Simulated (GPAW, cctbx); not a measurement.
# What do these deviations say about the bonding?

ZnPt2, I4/mmm (no. 139), a = 2.8095 Å, b = 2.8095 Å, c = 11.3557 Å, α = 90.00°, β = 90.00°, γ = 90.00°.

```csv
atom,mult.,x,y,z
Pt1,4,0,0,0.3405
Zn1,2,0,0,0
```

The cell comes from substitution in a known structure type and wasn't matched to any measured phase.

Absolute values of the static structure factors of the conventional cell from DFT (PBE, GPAW) against free spherical atoms, in electrons:

```csv
hkl,d (Å),free atoms,crystal
002,5.678,69.20,69.26
004,2.839,126.03,126.09
101,2.727,95.86,95.83
103,2.256,302.49,301.69
110,1.987,293.18,292.60
006,1.893,279.67,278.90
112,1.875,59.10,59.05
105,1.766,28.23,28.21
114,1.628,109.30,109.16
008,1.419,1.52,1.48
```

**Question.** Which way does charge move, and which reflections show it best?

Project each element's phase sum on the total phase. |F| rises if density moves to atoms that scatter in phase and falls if it moves to atoms that scatter against it; the rule is for low angles, since changes of shape take over beyond. Where all elements are in phase the terms compete, and the compactness of the donor's and the acceptor's density matters too.

| hkl | Pt in phase | Zn in phase | change (e) | (%) |
| --- | --- | --- | --- | --- |
| 002 | +1.7 | -2.0 | +0.06 | +0.1 |
| 004 | +2.6 | -2.0 | +0.06 | 0.0 |
| 101 | +2.2 | -2.0 | -0.03 | 0.0 |
| 103 | +4.0 | +2.0 | -0.79 | -0.3 |
| 110 | +4.0 | +2.0 | -0.58 | -0.2 |
| 006 | +3.9 | +2.0 | -0.77 | -0.3 |
| 112 | +1.7 | -2.0 | -0.05 | -0.1 |
| 105 | +1.2 | -2.0 | -0.02 | -0.1 |

Low-angle reflections that set elements apart and change by more than 0.05 e: 002 and 004 (101, 112 and 105 hardly move and tell little). The signs fit a gain of density on Pt and a loss on Zn. The best witness is 002, +0.1 %, where Pt enters with +1.7. The real-space density agrees: Voronoi charges Pt -0.03, Zn +0.06 e. The shortest bond, Pt–Zn, has Δρ = +0.04 e/Å³ at its midpoint, with no localised bond charge.

Measured cost of the runs behind these results (ZnPt2), on shared hosts:

| program | run | level | atoms | k-mesh | cutoff | hardware | wall time |
| --- | --- | --- | --- | --- | --- | --- | --- |
| GPAW | relaxation | PBE | 3 | 7×7×7 | 570 eV | 4 MPI ranks of AMD EPYC 9R45 (Zen 5) | 94 s |
| GPAW | SCF and density | PBE | 3 | 9×9×9 | 450 eV | 4 MPI ranks of AMD EPYC 9R45 (Zen 5) | 19 s |
| cctbx | structure factors | – | – | – | – | 1 thread of AMD EPYC 9R45 (Zen 5) | 0.16 s |

Each time is that of one step. Some steps read the files of earlier runs, which need not all be listed here.

[Outputs are excerpts: Python notices, other lines and further rows are left out; steps that failed or that the build refused (PBEsol, TPSS) are not shown.]

[Logs are printed without paths, hosts, clocks, repeated set-up lines and the standing remarks that a program may print on its own settings, such as how far it seeks lower states.]
